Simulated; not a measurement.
## Pb2SO (model structure): optical spectrum from first principles

Aim: the dielectric function of Pb2SO (model structure), and the optical constants that follow from it. The structure is a model built here, which may or may not match a known phase. It was built so: 1 of the 2 S atoms of the cell replaced by O in the Cmcm structure of PbS.

Program: an electronic-structure code. Level of theory: DFT, PBE, plane-wave PAW, default files, scalar-relativistic, independent-particle optical response without local fields. Results are calculated unless marked as measured.

**1. Set-up**

The structure is orthorhombic, space group Amm2 (No. 38). Conventional cell: a = 3.980 Å, b = 3.869 Å, c = 11.145 Å, α = 90.00°, β = 90.00°, γ = 90.00°. Nearest to Pb lie 1 O at 2.50 Å and 4 S at 2.78 Å. Pb has 1 S at 2.50 Å and 4 O at 2.78 Å nearest. Nearest to S lie 5 Pb at 2.50 to 2.78 Å. O has 5 Pb at 2.50 to 2.78 Å nearest. 1 of the 2 S atoms of the cell replaced by O in the Cmcm structure of PbS. Farther neighbours and most contacts between anions are not listed.

**2. Relaxation**

Spectra hang on bond lengths, so the cell is first brought to its minimum.

This step: DFT, PBE, plane-wave PAW, default files, scalar-relativistic, relaxation.

The input, input.yaml:

```yaml
crystal:
  lattice:
    - [1.93452174, -5.57238348, 0.0]
    - [1.93452174, 5.57238348, 0.0]
    - [0.0, 0.0, 3.98010946]
  atoms:
    - { symbol: Pb, position: [0.13056335, 0.86943665, 0.25] }
    - { symbol: Pb, position: [0.86943665, 0.13056335, 0.75] }
    - { symbol: S, position: [0.64520291, 0.35479709, 0.75] }
    - { symbol: O, position: [0.35479709, 0.64520291, 0.25] }
kpoints:
  mp_grid: { grid: [6, 6, 6] }
scf:
  occupations: { method: fermi_dirac, width: 0.05 }
hamiltonian:
  xc: pbe
  pseudopotentials: { kind: paw }
output:
  forces: true
  stress: true
relax:
  f_tol: 0.02
  max_steps: 50
  cell: {}
```

On the command line:

```
dft run input.yaml --threads 2 --pin off --max-ram 5120MiB --backend cpu --events-out ev --progress --plain --runs-dir out
```

Numbers of over 12 decimals in the logs are rounded to 6 here.

Output:

```text
Engine: dft, x86_64-unknown-linux-gnu
Pseudopotentials: kind: paw
Pseudopotential: Pb, paw, valence charge 14, recommended cutoff 420 eV (normal), Pb.paw
Pseudopotential: S, paw, valence charge 6, recommended cutoff 420 eV (normal), S.paw
Pseudopotential: O, paw, valence charge 6, recommended cutoff 420 eV (normal), O.paw
Functional definition: PBE
  parameter kappa = 0.804
  parameter beta = 0.066725
  exchange = pbe_x(kappa = kappa, mu = beta*pi^2/3)
  correlation = pbe_c(beta = beta)
Crystal: 4 atoms, lattice volume = 85.810 Å³
Basis set: ecut = 420 eV, 1685 PW (Γ), exchange–correlation on 80×80×54 points (8 copies of the dense FFT grid, shifted against one another)
Bands: 24, of which v1, the nominal top of the filled ones, is band 20 counted from 1 (19 counted from 0)
Symmetry: 4 space group operations
Space group: Amm2 (ITA 38), of the structure as read, at distance tolerance 4.4e-5 Å
k-points: 52 of 216 (time reversal used)
Non-local potential: Pb, projectors of the file, l = 0: 2, l = 1: 2, l = 2: 2, l = 3: 2
Non-local potential: S, projectors of the file, l = 0: 2, l = 1: 2, l = 2: 2
Non-local potential: O, projectors of the file, l = 0: 2, l = 1: 2, l = 2: 1
PAW form: soft (Blöchl's): semilocal exchange-correlation on the pseudo side does not see the compensation charge
PAW one-centre angular grid: Pb, 590 points (default); XC on 64 Gauss nodes
PAW one-centre angular grid: S, 110 points (default); XC on 64 Gauss nodes
PAW one-centre angular grid: O, 110 points (default); XC on 64 Gauss nodes
Initial density: superposition of atomic densities (neutral atoms: chi_scale 0, normalization atom), corrected by the library's trained network
Initial wavefunctions: pseudopotential atomic-orbital guess
Functional: x = pbe(κ = 0.804, μ = 0.219515), c = pbe(β = 0.066725)
SCF iter   1: F=—  HF=-25281.899455 eV  |F-HF|=—  |Δ(HF+E_count)|=         —  Δρ=2.12e-3  dr2=5.30e-3  ethr=1.77e-3  ⟨swp⟩=7.3  Hψ=6374  notcnv=0
preconditioner: auto → Resta (q_TF=auto, 2.402 Å⁻¹)  ε∞=4.1  [insulator: Δε(μ)=0.591 eV  Ē_g=14.496 eV  σ=0.050 eV  W_gap=0.99  n_scr=26 (ndim 8)  ℏωp=25.4 eV  f_vac=0.000  D(μ)=0.00/eV (n_scr^D=0)  ε∞_Penn≈4.1]
SCF iter   2: F=—  HF=-25281.896903 eV  |F-HF|=—  |Δ(HF+E_count)|=   2.55e-3  Δρ=1.05e-3  dr2=1.57e-3  ethr=1.33e-5  ⟨swp⟩=2.3  Hψ=2634  notcnv=0
SCF iter   3: F=—  HF=-25281.896804 eV  |F-HF|=—  |Δ(HF+E_count)|=   9.95e-5  Δρ=3.02e-4  dr2=1.01e-4  ethr=3.92e-6  ⟨swp⟩=2.0  Hψ=1662  notcnv=0
SCF iter   4: F=—  HF=-25281.896789 eV  |F-HF|=—  |Δ(HF+E_count)|=   1.41e-5  Δρ=1.26e-4  dr2=1.93e-5  ethr=2.52e-7  ⟨swp⟩=2.8  Hψ=2362  notcnv=0
SCF iter   5: F=—  HF=-25281.896764 eV  |F-HF|=—  |Δ(HF+E_count)|=   2.53e-5  Δρ=2.44e-5  dr2=4.96e-7  ethr=4.82e-8  ⟨swp⟩=2.0  Hψ=2221  notcnv=0
SCF iter   6: F=-25281.896764 eV  HF=-25281.896764 eV  |F-HF|=1.07e-8  |Δ(HF+E_count)|=   2.23e-7  Δρ=7.85e-6  dr2=5.19e-8  ethr=2.50e-10  ⟨swp⟩=5.0  Hψ=4902  notcnv=0
SCF 1 converged in 6 iterations: F = -25281.896764 eV  dr2 = 5.19e-8
  greatest PAW one-centre occupation: 0.982 electrons in one spin orbital (limit 2), on the Pb atom at site 1 (counted from 0), in its partial waves of l = 2
relax step   1: F+E_penalty+E_count = -25281.89676443 eV  Δ(F+E_penalty+E_count) = +0.000e0 eV  max|allowed force component| = 1.441e0 eV/Å  Δτ_max = 0.0000 Å  P = +4.791 GPa  Ω = 85.810 Å³  (6 SCF iters, dr2 threshold 1.00e-7 eV, accepted)
Crystal: 4 atoms, lattice volume = 91.807 Å³
Basis set: ecut = 420 eV, 1793 PW (Γ), exchange–correlation on 80×80×54 points (8 copies of the dense FFT grid, shifted against one another)
Initial density: handed on by an earlier stage of this run
Initial wavefunctions: those handed on with the density
iter 1 solved again at ethr=2.43e-4 eV; its pass at ethr=3.10e-3 eV (dr2=9.70e-2 eV) is discarded
SCF iter   1: F=—  HF=-25282.218238 eV  |F-HF|=—  |Δ(HF+E_count)|=         —  Δρ=1.22e-2  dr2=9.65e-2  ethr=2.43e-4  ⟨swp⟩=1.4  Hψ=8226  notcnv=0
preconditioner: auto → Resta (q_TF=auto, 2.376 Å⁻¹)  ε∞=4.0  [insulator: Δε(μ)=0.567 eV  Ē_g=14.268 eV  σ=0.050 eV  W_gap=0.99  n_scr=26 (ndim 8)  ℏωp=24.5 eV  f_vac=0.004  D(μ)=0.00/eV (n_scr^D=0)  ε∞_Penn≈4.0]
SCF iter   2: F=—  HF=-25282.199284 eV  |F-HF|=—  |Δ(HF+E_count)|=   1.90e-2  Δρ=5.55e-3  dr2=2.67e-2  ethr=2.41e-4  ⟨swp⟩=2.2  Hψ=1530  notcnv=0
SCF iter   3: F=—  HF=-25282.194647 eV  |F-HF|=—  |Δ(HF+E_count)|=   4.64e-3  Δρ=8.50e-4  dr2=9.14e-4  ethr=6.67e-5  ⟨swp⟩=2.4  Hψ=2029  notcnv=0
SCF iter   4: F=—  HF=-25282.194868 eV  |F-HF|=—  |Δ(HF+E_count)|=   2.22e-4  Δρ=1.76e-4  dr2=3.48e-5  ethr=2.29e-6  ⟨swp⟩=2.4  Hψ=2083  notcnv=0
SCF iter   5: F=—  HF=-25282.194861 eV  |F-HF|=—  |Δ(HF+E_count)|=   6.70e-6  Δρ=4.44e-5  dr2=2.32e-6  ethr=8.70e-8  ⟨swp⟩=2.6  Hψ=2213  notcnv=0
SCF iter   6: F=-25282.194864 eV  HF=-25282.194864 eV  |F-HF|=5.04e-8  |Δ(HF+E_count)|=   2.45e-6  Δρ=1.03e-5  dr2=1.27e-7  ethr=1.00e-9  ⟨swp⟩=5.0  Hψ=4996  notcnv=0
SCF 2 converged in 6 iterations: F = -25282.194864 eV  dr2 = 1.27e-7
relax step   2: F+E_penalty+E_count = -25282.19486398 eV  Δ(F+E_penalty+E_count) = -2.981e-1 eV  max|allowed force component| = 6.315e-1 eV/Å  Δτ_max = 0.1947 Å  P = -0.198 GPa  Ω = 91.807 Å³  energy of the carried Pulay correction = -5.738e-3 eV  (6 SCF iters, dr2 threshold 4.00e-7 eV, accepted)
Crystal: 4 atoms, lattice volume = 95.757 Å³
Basis set: ecut = 420 eV, 1901 PW (Γ), exchange–correlation on 80×80×54 points (8 copies of the dense FFT grid, shifted against one another)
iter 1 solved again at ethr=1.74e-4 eV; its pass at ethr=3.10e-3 eV (dr2=6.98e-2 eV) is discarded
SCF iter   1: F=—  HF=-25282.203744 eV  |F-HF|=—  |Δ(HF+E_count)|=         —  Δρ=8.60e-3  dr2=7.07e-2  ethr=1.74e-4  ⟨swp⟩=1.4  Hψ=8262  notcnv=0
preconditioner: auto → Resta (q_TF=auto, 2.359 Å⁻¹)  ε∞=3.8  [insulator: Δε(μ)=0.159 eV  Ē_g=14.302 eV  σ=0.050 eV  W_gap=0.56  n_scr=26 (ndim 8)  ℏωp=24.0 eV  f_vac=0.018  D(μ)=0.12/eV (n_scr^D=0)  ε∞_Penn≈3.8]
SCF iter   2: F=—  HF=-25282.189843 eV  |F-HF|=—  |Δ(HF+E_count)|=   1.39e-2  Δρ=4.54e-3  dr2=2.21e-2  ethr=1.74e-4  ⟨swp⟩=2.4  Hψ=1950  notcnv=0
SCF iter   3: F=—  HF=-25282.189477 eV  |F-HF|=—  |Δ(HF+E_count)|=   3.66e-4  Δρ=5.18e-3  dr2=2.51e-2  ethr=5.54e-5  ⟨swp⟩=2.1  Hψ=1977  notcnv=0
SCF iter   4: F=—  HF=-25282.185578 eV  |F-HF|=—  |Δ(HF+E_count)|=   3.90e-3  Δρ=6.31e-4  dr2=4.56e-4  ethr=5.54e-5  ⟨swp⟩=2.0  Hψ=1921  notcnv=0
SCF iter   5: F=—  HF=-25282.185665 eV  |F-HF|=—  |Δ(HF+E_count)|=   8.68e-5  Δρ=1.75e-4  dr2=4.12e-5  ethr=1.14e-6  ⟨swp⟩=2.2  Hψ=1994  notcnv=0
SCF iter   6: F=—  HF=-25282.185692 eV  |F-HF|=—  |Δ(HF+E_count)|=   2.69e-5  Δρ=6.77e-5  dr2=6.43e-6  ethr=1.03e-7  ⟨swp⟩=2.0  Hψ=1606  notcnv=0
SCF iter   7: F=-25282.185699 eV  HF=-25282.185698 eV  |F-HF|=2.50e-7  |Δ(HF+E_count)|=   6.80e-6  Δρ=1.38e-5  dr2=2.73e-7  ethr=1.00e-9  ⟨swp⟩=3.9  Hψ=5437  notcnv=0
SCF 3 converged in 7 iterations: F = -25282.185699 eV  dr2 = 2.73e-7
relax step   3: F+E_penalty+E_count = -25282.18569860 eV  Δ(F+E_penalty+E_count) = +9.165e-3 eV  max|allowed force component| = 9.231e-1 eV/Å  Δτ_max = 0.1903 Å  P = +0.226 GPa  Ω = 95.757 Å³  energy of the carried Pulay correction = -9.312e-3 eV  (7 SCF iters, dr2 threshold 4.00e-7 eV, rejected (line search))
[... from here on, the SCF cycles and remarks between the steps are left out ...]
relax step   4: F+E_penalty+E_count = -25282.23693724 eV  Δ(F+E_penalty+E_count) = -4.207e-2 eV  max|allowed force component| = 4.756e-2 eV/Å  Δτ_max = 0.0952 Å  P = +0.278 GPa  Ω = 93.705 Å³  energy of the carried Pulay correction = -7.475e-3 eV  (9 SCF iters, accepted)
relax step   5: F+E_penalty+E_count = -25282.23714478 eV  Δ(F+E_penalty+E_count) = -2.075e-4 eV  max|allowed force component| = 3.633e-2 eV/Å  Δτ_max = 0.0123 Å  P = -0.133 GPa  Ω = 94.670 Å³  energy of the carried Pulay correction = -8.345e-3 eV  (6 SCF iters, dr2 threshold 4.00e-7 eV, accepted)
relax step   6: F+E_penalty+E_count = -25282.23735155 eV  Δ(F+E_penalty+E_count) = -2.068e-4 eV  max|allowed force component| = 1.215e-2 eV/Å  Δτ_max = 0.0033 Å  P = -0.028 GPa  Ω = 94.633 Å³  energy of the carried Pulay correction = -8.311e-3 eV  (5 SCF iters, dr2 threshold 8.25e-8 eV, accepted)
relax step   7: F+E_penalty+E_count = -25282.25110621 eV  Δ(F+E_penalty+E_count) = -1.375e-2 eV  max|allowed force component| = 1.233e-2 eV/Å  Δτ_max = 0.0000 Å  P = +0.179 GPa  Ω = 94.633 Å³  stress off target by 2.17e-1 GPa  SCF on the basis re-selected at this cell (its energy is not comparable with the rows above)  (7 SCF iters)
relax step   8: F+E_penalty+E_count = -25282.25118796 eV  Δ(F+E_penalty+E_count) = -8.175e-5 eV  max|allowed force component| = 1.240e-2 eV/Å  Δτ_max = 0.0151 Å  P = +0.012 GPa  Ω = 95.439 Å³  energy of the carried Pulay correction = -7.465e-4 eV  (6 SCF iters, dr2 threshold 1.18e-7 eV, accepted)
relax step   9: F+E_penalty+E_count = -25282.25102937 eV  Δ(F+E_penalty+E_count) = +1.586e-4 eV  max|allowed force component| = 6.656e-3 eV/Å  Δτ_max = 0.0061 Å  P = +0.012 GPa  Ω = 95.707 Å³  energy of the carried Pulay correction = -1.001e-3 eV  (6 SCF iters, dr2 threshold 6.91e-9 eV, accepted)
relax step  10: F+E_penalty+E_count = -25282.25212465 eV  Δ(F+E_penalty+E_count) = -1.095e-3 eV  max|allowed force component| = 6.654e-3 eV/Å  Δτ_max = 0.0000 Å  P = +0.018 GPa  Ω = 95.707 Å³  stress off target by 6.58e-2 GPa  SCF on the basis re-selected at this cell (its energy is not comparable with the rows above)  (6 SCF iters)
relax step  11: F+E_penalty+E_count = -25282.25204453 eV  Δ(F+E_penalty+E_count) = +8.012e-5 eV  max|allowed force component| = 2.899e-3 eV/Å  Δτ_max = 0.0018 Å  P = +0.002 GPa  Ω = 95.820 Å³  energy of the carried Pulay correction = -1.001e-4 eV  (5 SCF iters, dr2 threshold 1.08e-8 eV, accepted)
iter 1 solved again at ethr=1.16e-7 eV; its pass at ethr=3.10e-3 eV (dr2=4.65e-5 eV) is discarded
SCF iter   1: F=—  HF=-25282.252192 eV  |F-HF|=—  |Δ(HF+E_count)|=         —  Δρ=7.33e-6  dr2=1.29e-8  ethr=1.16e-7  ⟨swp⟩=3.8  Hψ=9912  notcnv=0
eigensolver tolerance schedule: the retry pair's looser diagonalisation over-reported the residual by 3594.43 of it (diagonalisation noise at 0.16 of the residual, at the tolerance the schedule requests for it); recorded, not acted on — ethr = c·dr2/N_el stays at c = 1.0e-1
preconditioner: auto → Resta (q_TF=auto, 2.359 Å⁻¹)  ε∞=3.8  [insulator: Δε(μ)=0.397 eV  Ē_g=14.241 eV  σ=0.050 eV  W_gap=0.95  n_scr=26 (ndim 8)  ℏωp=24.0 eV  f_vac=0.018  D(μ)=0.01/eV (n_scr^D=0)  ε∞_Penn≈3.8]
SCF iter   2: F=—  HF=-25282.252166 eV  |F-HF|=—  |Δ(HF+E_count)|=   2.53e-5  Δρ=3.79e-6  dr2=7.33e-9  ethr=3.24e-11  ⟨swp⟩=3.0  Hψ=2640  notcnv=0
SCF iter   3: F=—  HF=-25282.252166 eV  |F-HF|=—  |Δ(HF+E_count)|=   4.79e-9  Δρ=2.43e-6  dr2=3.60e-9  ethr=1.83e-11  ⟨swp⟩=2.0  Hψ=1521  notcnv=0
SCF iter   4: F=—  HF=-25282.252166 eV  |F-HF|=—  |Δ(HF+E_count)|=   1.28e-9  Δρ=4.79e-7  dr2=2.73e-10  ethr=8.99e-12  ⟨swp⟩=2.0  Hψ=2246  notcnv=0
SCF iter   5: F=—  HF=-25282.252166 eV  |F-HF|=—  |Δ(HF+E_count)|=  1.53e-10  Δρ=1.82e-7  dr2=5.63e-11  ethr=1.00e-12  ⟨swp⟩=2.0  Hψ=1539  notcnv=0
SCF iter   6: F=-25282.252166 eV  HF=-25282.252166 eV  |F-HF|=3.64e-12  |Δ(HF+E_count)|=  2.91e-11  Δρ=6.45e-8  dr2=4.04e-12  ethr=1.00e-12  ⟨swp⟩=4.7  Hψ=4102  notcnv=0
SCF 12 converged in 6 iterations: F = -25282.252166 eV  dr2 = 4.04e-12
relax step  12: F+E_penalty+E_count = -25282.25216643 eV  Δ(F+E_penalty+E_count) = -1.219e-4 eV  max|allowed force component| = 2.890e-3 eV/Å  Δτ_max = 0.0000 Å  P = +0.002 GPa  Ω = 95.820 Å³  stress off target by 2.12e-2 GPa  SCF on the basis re-selected at this cell (its energy is not comparable with the rows above)  (6 SCF iters)
basis re-selected at this cell: Δ(F+E_penalty+E_count) = -1.219e-4 eV, ΔP = +0.000 GPa vs the last step (what re-selecting the basis moved, of the pressure what is left beyond the Pulay correction that the steps carried, after the strain that the cell walked since its last selection, with what the two solves' SCF thresholds leave and, on support functions, any second-order correction that the steps lacked; it is no m [...]
SCF converged after 6 iterations
Free energy (F): -25282.252166 eV
Harris-Foulkes:  -25282.252166 eV  (|F-HF|=3.64e-12)
Internal energy: -25282.251975 eV  (E = F + TS)
E sigma→0 (E₀):  -25282.252071 eV
Entropy (-TS):   -0.000191 eV (-0.048 meV/atom)
Fermi energy:    8.265357 eV
--- Per-component energies (eV) ---
  E_band       = -131.375636
  E_kinetic    = 853.365463
  E_local      = -2792.141810  (includes V_loc(G=0)·N_el)
  E_nonlocal   = 777.158781
  E_hartree    = 1090.227536
  E_xc         = -612.188617
  E_vxc        = -445.755119  (∫ρ·V_xc dr)
  E_paw        = -21566.130984  (= ΣΔE_a)
  E_vpaw       = -704.460403  (= ΣTr[D̂ρ^β])
  E_aug_tail   = 0.002412  (compensation charges beyond the density's cutoff)
  E_ewald      = -3032.544755
  E_smearing   = -0.000191  (= −TS)
  E_closure    = -0.000000  (closes the sum)
  Σ components = -25282.252166   (vs F -25282.252166, Δ=0.00e0)
--- Forces (eV/Å), atoms counted from 1 ---
  atom   1  Pb     0.00000000     0.00034158    -0.00000000
  atom   2  Pb     0.00000000    -0.00149804     0.00000000
  atom   3  S      0.00000000     0.00288990    -0.00000000
  atom   4  O      0.00000000    -0.00173415     0.00000000
  max |Σ_I F_I| component: 7.10e-7 eV/Å
--- Stress (GPa, compression-positive) ---
       -0.007702       0.000000       0.000000
        0.000000       0.021197       0.000000
        0.000000       0.000000      -0.006243
  P = ⅓ Tr σ = 0.0024 GPa (0.024 kbar)
--- Relaxed structure (9 steps of the walk, 8 accepted, 3 SCFs on fresh bases) ---
  F+E_penalty+E_count = -25282.25216643 eV   max|allowed force component| = 2.890e-3 eV/Å   (the final SCF, on the basis selected at the relaxed cell)
  cell:  # Å, volume = 95.8200 Å³
    - [2.000138, -5.895662, 0.0]
    - [2.000138, 5.895662, 0.0]
    - [0.0, 0.0, 4.062877]
  atoms:
    - { symbol: Pb, position: [0.145869, 0.854131, 0.250000] }
    - { symbol: Pb, position: [0.871951, 0.128049, 0.75] }
    - { symbol: S, position: [0.645854, 0.354146, 0.75] }
    - { symbol: O, position: [0.336326, 0.663674, 0.250000] }
```

Elapsed: 27 s, on 2 threads of AMD EPYC 9R45, shared host; peak memory 0.49 GiB.

The steps of the relaxation:

```tsv
step	energy less that of the first step (eV)	largest force component (eV/Å)	pressure (GPa)	volume (Å³)
1	0.0000	1.4411	4.79	85.81
2	-0.2981	0.6315	-0.20	91.81
3	-0.2889	0.9231	0.23	95.76
4	-0.3402	0.0476	0.28	93.71
5	-0.3404	0.0363	-0.13	94.67
6	-0.3406	0.0121	-0.03	94.63
7*	-0.3543	0.0123	0.18	94.63
8	-0.3544	0.0124	0.01	95.44
9	-0.3543	0.0067	0.01	95.71
10*	-0.3554	0.0067	0.02	95.71
11	-0.3553	0.0029	0.00	95.82
12*	-0.3554	0.0029	0.00	95.82
```

Relaxation steps marked * repeat the geometry before them on a plane-wave basis chosen anew for their cell, so energy and pressure can jump there. Relaxation step 3 was tried and not accepted.

Forces are held to the 4 operations that the run works with; a distortion that breaks them can't arise in this run.

```tsv
conventional cell, symmetrised	before	after	change
a (Å)	3.980	4.063	+2.1 %
b (Å)	3.869	4.000	+3.4 %
c (Å)	11.145	11.791	+5.8 %
volume (Å³/atom)	21.45	23.96	+11.7 %
```

The atoms that moved most (Å, as changes of fractional coordinates times the final cell):

```tsv
atom	dx	dy	dz	length
O4	0.000	0.218	0.000	0.218
Pb1	0.000	-0.180	0.000	0.180
Pb2	0.000	-0.030	0.000	0.030
S3	0.000	-0.008	0.000	0.008
```

The relaxed structure:

```xyz
4
Lattice="2.0001 -5.8957 0.0000 2.0001 5.8957 0.0000 0.0000 0.0000 4.0629" Properties=species:S:1:pos:R:3 pbc="T T T"
Pb    2.0001    4.1757    1.0157
Pb    2.0001   -4.3858    3.0472
S     2.0001   -1.7198    3.0472
O     2.0001    1.9299    1.0157
```

The relaxation ends with a largest force component of 0.0029 eV/Å and a pressure of 0.00 GPa.

(Continued in part 2 of 2.)

[Logs are printed without paths, hosts, clocks, repeated set-up lines and the standing remarks that a program may print on its own settings, such as how far it seeks lower states.]

[Hosts, paths, dates, database ids (printed as entryN), source tags and the programs' standing remarks are cut or masked in the printed files.]
